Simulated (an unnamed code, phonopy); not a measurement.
# AgBi2 (hypothetical): zero-point energy against volume, fitted and tested on a withheld row

System: AgBi2 (hypothetical), 2 Bi and 1 Ag in the cell, space group Fm-3m. From the study “AgBi2 (hypothetical, Fm-3m): a volume series of phonon spectra”.

Method: DFT PBEsol, scalar-relativistic, plane waves, PAW (unnamed code). Settings shared by all rows: cutoff 420 eV. The q-mesh is coarse, and the expansion can converge slowly with it.

Results; the value marked ? is withheld:

```csv
volume (Å³/atom),zero-point energy (meV/atom)
27.317,14.518
27.739,?
28.162,13.588
28.584,13.136
29.006,12.693
29.57,12.115
```

Choose a law, fit it, and give the withheld zero-point energy (volume = 27.739 Å³/atom).

**Law.** The zero-point energy is half the sum of ħω, so with a mean Grüneisen parameter its logarithm is a straight line in u = ln(V/28.584). In symbols, ln E_zp = c0 + c1 u, with zero-point energy in meV/atom.

**Fit.** Least squares on 5 rows: the means are -0.0023286 for u and 2.5791 for ln E_zp; the sums about the means are Sxx = 0.00361455 and Sxy = -0.00824312. So c1 = Sxy/Sxx = -2.28054 and c0 = 2.5791 − c1 × (-0.0023286) = 2.57379.

```csv
volume (Å³/atom),u,ln E_zp,computed,fit,computed − fit
27.317,-0.045338,2.6754,14.518,14.5441,-0.0261
28.162,-0.014874,2.6092,13.588,13.5680,0.0200
28.584,0,2.5754,13.136,13.1154,0.0206
29.006,0.014656,2.5411,12.693,12.6843,0.0087
29.57,0.033913,2.4944,12.115,12.1393,-0.0243
```

The slope gives a mean γ = −c1 = 2.28, weighted by frequency.

**Prediction.** At volume = 27.739 Å³/atom, u = -0.030008, the fit gives ln E_zp = 2.6422, so the law predicts 14.0444 meV/atom. The computed value is 14.048 meV/atom, 0.0036 above the prediction (under 0.1 % of it). The row lies between fitted rows, so this is an interpolation.

Measured cost of this study's runs, whether or not they are used above (unnamed code, PBEsol, AgBi2, 3 atoms, cutoff 420 eV), all on 4 threads of AMD EPYC 7R13 (Zen 3), shared host:

| run | k-mesh | q-mesh | runs | wall time |
| --- | --- | --- | --- | --- |
| SCF | 6×6×6 | – | 1 | 1.8 s |
| cell relaxation | 12×12×12 | – | 1 | 11 s |
| cell relaxation | 10×10×10 | – | 2 | 3 to 5.5 s each |
| DFPT phonons | 10×10×10 | 2×2×2 | 6 | 68 to 78 s each |
| SCF | 10×10×10 | – | 5 | 1.4 to 1.7 s each |

[Logs are printed without paths, hosts, clocks, repeated set-up lines and the standing remarks that a program may print on its own settings, such as how far it seeks lower states.]

[Hosts, paths, dates, database ids (printed as entryN), source tags and the programs' standing remarks are cut or masked in the printed files.]

[A step with changed settings may run another functional than the one named; its input shows which.]
